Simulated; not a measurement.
Records of electronic-structure calculations. Some values are withheld and marked by numbers in brackets.

**Lattice dynamics of (MgO)2(LiF)2 [001] superlattice, started as rocksalt type**

The structure is tetragonal, space group P4/nmm (No. 129). Conventional cell: a = 2.887 Å, b = 2.887 Å, c = 8.059 Å, α = 90.00°, β = 90.00°, γ = 90.00°. Nearest to F lie 5 Li at 1.93 to 2.04 Å and 1 Mg at 2.06 Å. Li has 5 F at 1.93 to 2.04 Å and 1 O at 1.97 Å nearest. Nearest to Mg lie 5 O at 2.04 to 2.10 Å and 1 F at 2.06 Å. Nearest to O lie 1 Li at 1.97 Å and 5 Mg at 2.04 to 2.10 Å. Farther neighbours and most contacts between anions are not listed.

| Property | Result |
| --- | --- |
| method | DFT LDA, scalar-relativistic, plane waves, PAW |
| program | unnamed code |
| settings of one run | cutoff 420 eV, 8×8×4 k-mesh, fixed occupations |
| cost | 1 run, 4.3 min in all on 4 threads of Arm Neoverse N1, shared host (the runs of this entry) |
| notes | The structure was built from a prototype and need not be the compound’s stable phase. The starting cell was built on a prototype and not taken from a measurement, so the phase need not exist. These are harmonic frequencies at zero temperature: anharmonic shifts, linewidths and thermal expansion are left out. |
| space group (within 0.01 Å) | P4/nmm |
| volume per atom | 8.40 Å³ |
| gap on the k-mesh | 5.76 eV |
| highest optical mode at the zone centre (no LO-TO term) | [1] |
| top of the zone-centre spectrum with the field | [2] |
| lowest optical zone-centre mode | 191 cm⁻¹ |
| mean high-frequency dielectric constant | 2.63 |
| mean static dielectric constant | 10.3 |
| largest Born charge (third of the trace) | 1.87 e |
| imaginary modes at Γ (the only wavevector solved) | none |

**Question.** What are the withheld values?

[1] highest optical mode at the zone centre (no LO-TO term) ((MgO)2(LiF)2 [001] superlattice, started as rocksalt type): 604 cm⁻¹. Without the field, the optical modes at Γ span 191 to 604 cm⁻¹.
[2] top of the zone-centre spectrum with the field ((MgO)2(LiF)2 [001] superlattice, started as rocksalt type): 715 cm⁻¹. With the macroscopic field of the longitudinal modes the top of the zone-centre spectrum lies at 715 cm⁻¹, against 604 cm⁻¹ without it.

[Hosts, paths, dates, database ids (printed as entryN), source tags and the programs' standing remarks are cut or masked in the printed files.]
